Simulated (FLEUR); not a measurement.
Computed results, one entry a study.

## Collinear magnetic orders of B20 MnGe a1p04 with FLEUR

The structure is cubic, space group P2_13 (No. 198). The conventional cell has a = 4.987 Å, b = 4.987 Å, c = 4.987 Å, α = 90.00°, β = 90.00°, γ = 90.00°. Mn has 7 Ge at 2.53 to 2.81 Å nearest. Nearest to Ge lie 7 Mn at 2.53 to 2.81 Å. measured B20 cell, lattice constant scaled by 1.04, positions kept. Farther neighbours are not listed.

```xyz
8
Lattice="4.9868 0.0000 0.0000 0.0000 4.9868 0.0000 0.0000 0.0000 4.9868" Properties=species:S:1:pos:R:3 pbc="T T T"
Mn    0.6732    0.6732    0.6732
Mn    1.8202    4.3136    3.1666
Mn    4.3136    3.1666    1.8202
Mn    3.1666    1.8202    4.3136
Ge    4.1989    4.1989    4.1989
Ge    3.2813    0.7879    1.7055
Ge    0.7879    1.7055    3.2813
Ge    1.7055    3.2813    0.7879
```

```
method                             : PBE; all-electron FLAPW, Dirac cores, scalar-relativistic bands
program                            : FLEUR MaX-R8.1
settings of one run                : kmax 3.6 1/bohr, gmax 10.8 1/bohr, muffin tin radii Mn: 2.33, Ge: 2.33 bohr, lmax Mn: [8, 6], Ge: [8, 6], hist occupations, smearing width 0.05 eV, mixer Anderson, mixing 0.05, max iterations 90, stop 2.00e-5 me/bohr³, collinear spin, 10×10×10 k-mesh, mesh matched on, starting moments 2 2 2 2 0 0 0 0 μB
cost                               : 3 runs, 47 min in all on 4 MPI ranks of Arm Neoverse V2, shared host (the runs of this entry)
notes                              : The run is spin-polarised, with a total moment of 9.77 μB a cell. Only 3 starts were tried; other patterns of signs, canted and longer-period orders were not.
lowest state found                 : ferromagnetic (initial ferro ++++)
largest site spin moment           : 2.68 μB
next finished state                : antiferromagnetic, 48.3 meV a seeded atom higher
energy gained by spin polarisation : 454 meV a seeded atom
```

The lowest state found is ferromagnetic, reached from the start ferro ++++, with moments up to 2.68 μB. The next finished state costs 48 meV a seeded atom.

[Logs and program files are shortened in this print: banners, set-up blocks, solver, clock and traceback lines can be left out without a mark of their own.]

[Logs are printed without paths, hosts, clocks, repeated set-up lines and the standing remarks that a program may print on its own settings, such as how far it seeks lower states.]

[Hosts, paths, dates, database ids (printed as entryN), source tags and the programs' standing remarks are cut or masked in the printed files.]

[Where a cell is said to come from a database of computed structures, the database is the Materials Project.]
